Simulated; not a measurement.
## KMgCO3F (built on the sites of a database entry of KCdCO3F): from the cell to its phonons

Aim: the phonons of KMgCO3F (built on the sites of a database entry of KCdCO3F) at a cell relaxed beforehand at this level. After the zone centre comes a 1×1×2 q mesh on a 6×6×8 k mesh.

Calculated with an electronic-structure code; DFT PBEsol, scalar-relativistic, plane waves, norm-conserving pseudopotentials.

The structure was built from a prototype and need not be the compound's stable phase.

### 1. The starting structure

The structure is hexagonal, space group P-6m2 (No. 187). The conventional cell has a = 4.985 Å, b = 4.985 Å, c = 4.026 Å, α = 90.00°, β = 90.00°, γ = 120.00°. Nearest to K lie 6 O at 2.57 Å and 3 F at 2.88 Å. Nearest to Mg lie 2 F at 2.01 Å and 6 O at 2.50 Å. C has 3 O at 1.28 Å nearest. Nearest to O lie 1 C at 1.28 Å and 2 Mg at 2.50 Å and 2 K at 2.57 Å. F has 2 Mg at 2.01 Å and 3 K at 2.88 Å nearest. Farther neighbours and most contacts between anions are not listed.

As a file:

```cif
data_structure
_symmetry_space_group_name_H-M 'P 1'
_symmetry_Int_Tables_number 1
_cell_length_a 4.9848
_cell_length_b 4.9848
_cell_length_c 4.0264
_cell_angle_alpha 90.000
_cell_angle_beta 90.000
_cell_angle_gamma 120.000
_cell_volume 86.65
loop_
_atom_site_label
_atom_site_type_symbol
_atom_site_fract_x
_atom_site_fract_y
_atom_site_fract_z
_atom_site_occupancy
K1 K 0.00000 0.00000 0.00000 1
Mg2 Mg 0.66667 0.33333 0.50000 1
C3 C 0.33333 0.66667 0.50000 1
O4 O 0.18488 0.36976 0.50000 1
O5 O 0.18488 0.81512 0.50000 1
O6 O 0.63024 0.81512 0.50000 1
F7 F 0.66667 0.33333 0.00000 1
```

### 2. Zone-centre response

The cell comes from relaxations at this level that are not shown. The zone centre comes first: it holds the modes that light can see, as far as symmetry allows. The response to a homogeneous field gives the Born charges and the dielectric tensor.

The input, input.yaml:

```yaml
crystal:
  lattice:
    - [4.9848381654, 2.8145e-06, 0.0]
    - [-2.4924215201, 4.3169950777, 0.0]
    - [0.0, 0.0, 4.0263984133]
  atoms:
    - { symbol: K, position: [0.0, 0.0, 0.0] }
    - { symbol: Mg, position: [0.6666666667, 0.3333333333, 0.5] }
    - { symbol: C, position: [0.3333333333, 0.6666666667, 0.5] }
    - { symbol: O, position: [0.1848804023, 0.3697608046, 0.5] }
    - { symbol: O, position: [0.1848804023, 0.8151195977, 0.5] }
    - { symbol: O, position: [0.6302391954, 0.8151195977, 0.5] }
    - { symbol: F, position: [0.6666666667, 0.3333333333, 0.0] }
kpoints:
  mp_grid: { grid: [6, 6, 8] }
hamiltonian:
  xc: pbesol
  pseudopotentials: { kind: nc }
scf:
  occupations: { method: fixed }
output:
  eigenvalues: true
phonons:
  method: dfpt
  dielectric: true
  rigid_motions: translations
```

On the command line:

```
dft run input.yaml --threads 8 --pin off --max-ram 14336MiB --backend cpu --events-out ev --progress --plain --runs-dir out
```

Numbers of over 12 decimals in the logs are rounded to 6 here.

The log of the run:

```text
Engine: dft, aarch64-unknown-linux-gnu
Pseudopotentials: kind: nc
Pseudopotential: K, nc, valence charge 9, recommended cutoff 1006.821291 eV (normal), K.nc.paw (PseudoDojo's, or run here from an input of PseudoDojo's: the run reads no file of this project's for it)
Pseudopotential: Mg, nc, valence charge 10, recommended cutoff 1142.878222 eV (normal), Mg.nc.paw (PseudoDojo's, or run here from an input of PseudoDojo's: the run reads no file of this project's for it)
Pseudopotential: C, nc, valence charge 4, recommended cutoff 1115.666836 eV (normal), C.nc.paw (PseudoDojo's, or run here from an input of PseudoDojo's: the run reads no file of this project's for it)
Pseudopotential: O, nc, valence charge 6, recommended cutoff 1142.878222 eV (normal), O.nc.paw (PseudoDojo's, or run here from an input of PseudoDojo's: the run reads no file of this project's for it)
Pseudopotential: F, nc, valence charge 7, recommended cutoff 1142.878222 eV (normal), F.nc.paw (PseudoDojo's, or run here from an input of PseudoDojo's: the run reads no file of this project's for it)
Functional definition: PBEsol
  exchange = pbesol_x
  correlation = pbesol_c
Crystal: 7 atoms, lattice volume = 86.646 Å³
Basis set: ecut = 1142.878222 eV, 7601 PW (Γ), exchange–correlation on 120×120×90 points (8 copies of the dense FFT grid, shifted against one another)
Bands: 31, of which v1, the nominal top of the filled ones, is band 24 counted from 1 (23 counted from 0)
Symmetry: 12 space group operations
k-points: 148 of 288 (irreducible under 1 space group operation, time reversal used)
Non-local potential: K, projectors of the file, l = 0: 2, l = 1: 2, l = 2: 2
Non-local potential: Mg, projectors of the file, l = 0: 2, l = 1: 2
Non-local potential: C, projectors of the file, l = 0: 2, l = 1: 2
Non-local potential: O, projectors of the file, l = 0: 2, l = 1: 2, l = 2: 1
Non-local potential: F, projectors of the file, l = 0: 2, l = 1: 2, l = 2: 1
Initial density: superposition of atomic densities (chi_scale 0.1, normalization cell, long waves kept (reshape's long-wave potential 0.00 eV rms))
Initial wavefunctions: pseudopotential atomic-orbital guess
Functional: x = pbesol(κ = 0.804, μ = 0.123457), c = pbesol(β = 0.046)
SCF iter   1: F=—  HF=-4618.918020 eV  |F-HF|=—  |Δ(HF+E_count)|=         —  Δρ=1.39e-1  dr2=1.48e1  ethr=3.10e-3  ⟨swp⟩=7.6  Hψ=23656  notcnv=0  defer=693
preconditioner: auto → Resta (q_TF=auto, 2.473 Å⁻¹)  ε∞=3.3  [insulator: Δε(μ)=3.438 eV  Ē_g=16.264 eV  n_scr=20 (ndim 8)  ℏωp=24.6 eV  f_vac=0.020  ε∞_Penn≈3.3]
SCF iter   2: F=—  HF=-4614.720458 eV  |F-HF|=—  |Δ(HF+E_count)|=    4.20e0  Δρ=5.41e-2  dr2=1.96e0  ethr=3.10e-3  ⟨swp⟩=5.1  Hψ=12688  notcnv=0  defer=699
SCF iter   3: F=—  HF=-4614.103494 eV  |F-HF|=—  |Δ(HF+E_count)|=   6.17e-1  Δρ=2.25e-2  dr2=5.28e-1  ethr=3.10e-3  ⟨swp⟩=3.1  Hψ=9247  notcnv=0  defer=719
SCF iter   4: F=—  HF=-4613.908197 eV  |F-HF|=—  |Δ(HF+E_count)|=   1.95e-1  Δρ=5.95e-3  dr2=3.94e-2  ethr=1.10e-3  ⟨swp⟩=3.7  Hψ=7918  notcnv=0  defer=727
SCF iter   5: F=—  HF=-4613.911550 eV  |F-HF|=—  |Δ(HF+E_count)|=   3.35e-3  Δρ=3.90e-3  dr2=9.16e-3  ethr=8.21e-5  ⟨swp⟩=3.0  Hψ=8766  notcnv=0  defer=722
SCF iter   6: F=—  HF=-4613.911518 eV  |F-HF|=—  |Δ(HF+E_count)|=   3.21e-5  Δρ=1.04e-3  dr2=7.13e-4  ethr=1.91e-5  ⟨swp⟩=3.0  Hψ=7485  notcnv=0  defer=740
SCF iter   7: F=—  HF=-4613.912244 eV  |F-HF|=—  |Δ(HF+E_count)|=   7.26e-4  Δρ=2.54e-4  dr2=5.10e-5  ethr=1.48e-6  ⟨swp⟩=2.8  Hψ=7479  notcnv=0  defer=740
SCF iter   8: F=—  HF=-4613.912337 eV  |F-HF|=—  |Δ(HF+E_count)|=   9.30e-5  Δρ=7.32e-5  dr2=5.55e-6  ethr=1.06e-7  ⟨swp⟩=2.2  Hψ=6773  notcnv=0  defer=740
SCF iter   9: F=—  HF=-4613.912342 eV  |F-HF|=—  |Δ(HF+E_count)|=   4.80e-6  Δρ=1.64e-5  dr2=2.60e-7  ethr=1.16e-8  ⟨swp⟩=2.1  Hψ=7066  notcnv=0  defer=735
SCF iter  10: F=—  HF=-4613.912509 eV  |F-HF|=—  |Δ(HF+E_count)|=   1.66e-4  Δρ=3.36e-6  dr2=8.31e-9  ethr=5.41e-10  ⟨swp⟩=2.3  Hψ=7610  notcnv=0  defer=719
SCF iter  11: F=—  HF=-4613.912509 eV  |F-HF|=—  |Δ(HF+E_count)|=   1.21e-9  Δρ=7.25e-7  dr2=3.27e-10  ethr=1.73e-11  ⟨swp⟩=2.7  Hψ=8868  notcnv=0  defer=719
SCF iter  12: F=-4613.912509 eV  HF=-4613.912509 eV  |F-HF|=7.28e-12  |Δ(HF+E_count)|=  2.20e-10  Δρ=2.12e-7  dr2=2.28e-11  ethr=1.00e-12  ⟨swp⟩=21.4  Hψ=47571  notcnv=0
SCF 1 converged in 12 iterations: F = -4613.912509 eV  dr2 = 2.28e-11
DFPT response loops at Γ: preconditioner auto → none (the input reference at scf.mixing.eps_inf says where Resta's filter doesn't serve); β = 0.50; Broyden in place of MSR1
SCF converged after 12 iterations
Free energy (F): -4613.912509 eV
Harris-Foulkes:  -4613.912509 eV  (|F-HF|=7.28e-12)
Internal energy: -4613.912509 eV  (E = F + TS)
E sigma→0 (E₀):  -4613.912509 eV
Fermi energy:    4.597735 eV
--- Per-component energies (eV) ---
  E_band       = -548.896467
  E_kinetic    = 2663.404809
  E_local      = -4326.601464  (includes V_loc(G=0)·N_el)
  E_nonlocal   = -669.937205
  E_hartree    = 1418.425241
  E_xc         = -930.513371
  E_vxc        = -1052.612951  (∫ρ·V_xc dr)
  E_ewald      = -2768.690519
  E_smearing   = -0.000000  (= −TS)
  E_closure    = 0.000000  (closes the sum)
  Σ components = -4613.912509   (vs F -4613.912509, Δ=0.00e0)
--- Band table (eV; the first three rows and the last of 148) ---
  k-point 0: bands = [... 20 lower, 2.7688, 2.9496, 2.9496, 4.5860, 8.2652, 10.6482, 11.9274, 13.9435, ... 3 higher]
  k-point 1: bands = [... 20 lower, 2.7402, 2.9743, 2.9743, 4.5877, 8.5089, 10.5408, 12.0925, 13.9345, ... 3 higher]
  k-point 2: bands = [... 20 lower, 2.6714, 3.0288, 3.0288, 4.5919, 9.1613, 10.3091, 12.3569, 13.9229, ... 3 higher]
  k-point 147: bands = [... 20 lower, 2.2510, 2.7293, 3.1184, 3.9424, 10.5582, 12.2677, 12.2750, 13.5142, ... 3 higher]
--- Phonons (Γ-DFPT): 11 representative perturbations + reference, on 148 of 288 k-points (Σ response iterations 37) ---
  k mesh reduced under 1 symmetry operation, with k and −k counted as one. Each operation leaves every solved perturbation unchanged. A smaller set is not considered because the run solves the response to a homogeneous field
  ASR residual: 1.080e-2 → 0.000e0 eV/Å²; symmetrization residual: 9.656e-6 eV/Å²
  ASR residual per site (eV/Å²): 1.44e-4 1.08e-2 2.68e-5 6.09e-5 5.15e-5 5.15e-5 6.79e-4
  Γ frequencies (cm⁻¹): -268.00 -124.02 -124.02 0.00 0.00 0.00 168.45 168.45 214.10 214.10 218.22 219.35 219.35 283.64 409.84 692.61 692.61 828.33 1115.15 1499.68 1499.68
  ε∞ (high-frequency dielectric tensor):
        2.630271     0.000000     0.000000
       -0.000000     2.630271     0.000000
        0.000000     0.000000     2.185659
  softest optical mode at Γ: -268.00 cm⁻¹; the repairs (sum rule, projections) moved no ω² at Γ by more than (11.20 cm⁻¹)²
  Born effective charges Z* (e; rows j = field, columns β = displacement):
    site 0:
         1.13189   -0.00000    0.00000
        -0.00000    1.13189    0.00000
         0.00000    0.00000    1.36593
    site 1:
         2.34568   -0.00000    0.00000
        -0.00000    2.34568    0.00000
         0.00000    0.00000    2.01951
    site 2:
         2.88261   -0.00000    0.00000
        -0.00000    2.88261    0.00000
         0.00000    0.00000    0.20817
    site 3:
        -1.30308    0.00000    0.00000
         0.00000   -2.27582    0.00000
         0.00000    0.00000   -0.73578
    site 4:
        -2.03263    0.42121    0.00000
         0.42121   -1.54626    0.00000
         0.00000    0.00000   -0.73578
    site 5:
        -2.03263   -0.42121    0.00000
        -0.42121   -1.54626    0.00000
         0.00000    0.00000   -0.73578
    site 6:
        -0.99184   -0.00000    0.00000
         0.00000   -0.99184    0.00000
         0.00000    0.00000   -1.38627
  Z* charge neutrality: 7.298e-5 e pre-enforcement
  k-mesh period / interband length: 29.9 Å / 1.08 Å = 27.72 at k = (0.0000, 0.0000, 0.0000), direct gap 3.679 eV — 14 or more, which is no proof of convergence
  optical modes at Γ without the LO–TO term, one row a degenerate level:
      ω (cm⁻¹)  modes    IR ((D/Å)²/amu)
       -268.00      1             0.0000
       -124.02      2            15.6689
        168.45      2             4.5502
        214.10      2             0.0000
        218.22      1             0.0122
        219.35      2             0.5913
        283.64      1             3.1036
        409.84      1             5.5776
        692.61      2             0.3218
        828.33      1             1.0379
       1115.15      1             0.0000
       1499.68      2            54.8879
  optical modes at Γ + LO–TO along q̂ = [1.0000, 0.0000, 0.0000]:
      ω (cm⁻¹)  modes    IR ((D/Å)²/amu)
       -268.00      1             0.0000
       -124.02      1             7.8345
        114.06      1             0.5824
        168.45      1             2.2751
[...]
optical modes at Γ + LO–TO along q̂ = [0.0000, 1.0000, 0.0000]:
      ω (cm⁻¹)  modes    IR ((D/Å)²/amu)
[...]
optical modes at Γ + LO–TO along q̂ = [0.0000, 0.0000, 1.0000]:
      ω (cm⁻¹)  modes    IR ((D/Å)²/amu)
       -268.00      1             0.0000
       -124.02      2            15.6689
        168.45      2             4.5502
        214.10      2             0.0000
        218.34      1             0.0018
        219.35      2             0.5913
        314.05      1             0.7464
        495.15      1             7.4677
        692.61      2             0.3218
        836.83      1             1.5153
       1115.15      1             0.0000
       1499.68      2            54.8879
```

It took 4.4 min on 8 threads of Arm Neoverse V2, shared host; peak memory 5.9 GiB.

Numbers from this step:

| Quantity | Value |
| --- | --- |
| gap on the k-mesh | 3.667 eV |
| volume per atom | 12.38 Å³ |
| sum-rule residual before enforcement | 0.01080 eV/Å² |
| miss of the charge sum rule | 7.30e-5 e |
| point group | -6m2 |
| highest optical mode at the zone centre (no LO-TO term) | 1500 cm⁻¹ |
| lowest optical zone-centre mode | -268 cm⁻¹ |
| mean high-frequency dielectric constant | 2.482 |
| largest Born charge (third of the trace) | 2.237 e |
| top of the zone-centre spectrum with the field | 1586 cm⁻¹ |

Without the LO-TO term. Patterns of degenerate modes are one choice out of their space. Modes at Γ, with each element's share of the kinetic energy (negative means imaginary):

```tsv
mode	frequency (cm⁻¹)	symmetry	K %	Mg %	C %	O %	F %
1	-268.0	A2'	0	0	0	100	0
2	-124.0	E'	0	68	4	28	0
3	-124.0	E'	0	68	4	28	0
4	0.0	acoustic	27	17	8	34	13
5	0.0	acoustic	27	17	8	34	13
6	0.0	acoustic	27	17	8	34	13
7	168.4	E'	57	1	1	4	37
8	168.4	E'	57	1	1	4	37
9	214.1	E''	0	0	0	100	0
10	214.1	E''	0	0	0	100	0
11	218.2	A2''	30	37	2	4	27
12	219.3	E'	15	14	5	18	49
13	219.3	E'	15	14	5	18	49
14	283.6	A2''	43	4	13	39	1
15	409.8	A2''	0	42	0	0	58
16	692.6	E'	0	1	10	89	0
17	692.6	E'	0	1	10	89	0
18	828.3	A2''	0	0	77	23	0
19	1115.2	A1'	0	0	0	100	0
20	1499.7	E'	0	0	72	28	0
21	1499.7	E'	0	0	72	28	0
```

Displacements in mode 1 (-268.0 cm⁻¹), the largest set to 1:
```
K1   0.00  0.00  0.00
Mg2  0.00  0.00  0.00
C3   0.00  0.00  0.00
O4   1.00  0.00  0.00
O5  -0.50 -0.87  0.00
O6  -0.50  0.87  0.00
F7   0.00  0.00  0.00
```

Displacements in mode 12 (219.3 cm⁻¹), the largest set to 1:
```
K1  -0.13  0.39  0.00
Mg2  0.15 -0.47  0.00
C3   0.12 -0.38  0.00
O4   0.12 -0.39  0.00
O5   0.13 -0.38  0.00
O6   0.12 -0.37  0.00
F7  -0.32  1.00  0.00
```

Optical modes at the zone centre, without and with the macroscopic field of the longitudinal modes; each column is sorted by frequency, so a row need not hold one and the same mode. Modes with and without the field, by row:

```tsv
rank among optical modes	no field (cm⁻¹)	q along (1, 0, 0) (cm⁻¹)	q along (0, 0, 1) (cm⁻¹)
1	-268	-268	-268
2	-124	-124	-124
3	-124	114.1	-124
4	168.4	168.4	168.4
5	168.4	214.1	168.4
6	214.1	214.1	214.1
7	214.1	214.4	214.1
8	218.2	218.2	218.3
9	219.3	219.3	219.3
10	219.3	283.6	219.3
11	283.6	298.2	314.1
12	409.8	409.8	495.1
13	692.6	692.6	692.6
14	692.6	693.8	692.6
15	828.3	828.3	836.8
16	1115	1115	1115
17	1500	1500	1500
18	1500	1586	1500
```

Born charge (rows field, columns displacement) (e), principal values of the symmetric part by kind of site:

```tsv
atom	atoms with these values	low	middle	high	mean
K1	1	1.13	1.13	1.37	1.21
Mg2	1	2.02	2.35	2.35	2.24
C3	1	0.21	2.88	2.88	1.99
O4	3	-2.28	-1.30	-0.74	-1.44
F7	1	-1.39	-0.99	-0.99	-1.12
```

In full for F7:

```
-0.99  0.00  0.00
 0.00 -0.99  0.00
 0.00  0.00 -1.39
```

High-frequency dielectric tensor:

```
2.63 0.00 0.00
0.00 2.63 0.00
0.00 0.00 2.19
```

Transverse modes; imaginary modes are left out. Infrared lines, with heights relative to the strongest:

```tsv
position (cm⁻¹)	relative intensity
168	8.3
214	0.0
218	0.0
219	1.1
284	5.7
410	10
693	0.6
828	1.9
1115	0.0
1500	100
```

Before it was imposed, the acoustic sum rule was missed by 0.011 eV/Å² and the charge sum rule by 7.3e-5 e. Small misses are needed for a sound result but don't prove that mesh and cutoff are converged. The lowest optical mode is imaginary, 268.0i cm⁻¹, so the energy falls along it.

(Part 1 of 2 ends here.)

[Logs are printed without paths, hosts, clocks, repeated set-up lines and the standing remarks that a program may print on its own settings, such as how far it seeks lower states.]

[Hosts, paths, dates, database ids (printed as entryN), source tags and the programs' standing remarks are cut or masked in the printed files.]
